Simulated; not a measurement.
# TaC/GaN/TaC: predicting the current at a higher bias

Set-up. Plane waves with PAW datasets, PBE. The lower electrode is TaC (rock salt 001), the upper TaC (rock salt 001) and the barrier 5 atomic planes of GaN (zinc blende 001), 9.9 Å between the electrodes' last planes; the interfaces come from a short slab relaxed first (with D3(BJ) where the barrier is layered). Density and potential are solved under bias with the ions held; a positive bias raises the lower lead's Fermi level. The zero-bias conductance is G₀ = 5.86e13 S/m². The mesh check is the change of the current on every other mesh point.

The runs shown:

```
V (V)  J (ampere/m²)  J / G₀V  mesh check (%)  lead misfit (meV)
−0.30       −1.54e13   0.8729               2                 13
+0.30        1.69e13   0.9631               2                 13
```

Task: Write J = G₀V (1 + aV + bV²), the first terms of a series in the bias, fix a and b from the two rows, and predict J at +1 V.

Working: The odd part gives a = (0.9631 − 0.8729) / (2 × 0.3) = 0.150 V⁻¹, and the even part b = ((0.9631 + 0.8729) / 2 − 1) / 0.3² = −0.911 V⁻². At 1 V the bracket is 1 + (0.150) + (−0.911) = 0.239, so J = 1.40e13 ampere/m².

**The withheld run.** The run gave 4.85e13 ampere/m² (J / G₀V = 0.827), with a mesh check of 0 %. The prediction is 0.289 times that, too low by a factor of 3.5. A simple tunnel barrier gives b > 0; here it is negative. Whether higher terms of the series or mesh errors of the fitted rows make the miss wasn't traced.

**Limits.** The interfaces are ideal, one cell wide, strained to a common net and relaxed from one registry with their symmetry kept. No spin-orbit coupling, phonons, disorder or image charges enter. The rows shown are chosen by tests on error estimates (under 100 to 120 %), lead steps (under 150 meV, though the program warns over 25), intact interfaces and, for fits, a steady trend in the rows shown; the data set holds 87 series of this kind, and not all pass.

What the underlying runs cost (PBE, cutoff 420 eV), all on 4 threads of Arm Neoverse V1, shared host:

| run | formula | atoms | k-mesh | wall time |
| --- | --- | --- | --- | --- |
| cell relaxation | TaC | 4 | 10×10×7 | 5.2 s |
| relaxation of atoms | Ta8Ga5C8N4 | 25 | 8×8×1 | 5.1 min |
| SCF and current under bias | Ta24Ga3C24N2 | 53 | 8×8×1 | 2 h |

[Logs are printed without paths, hosts, clocks, repeated set-up lines and the standing remarks that a program may print on its own settings, such as how far it seeks lower states.]
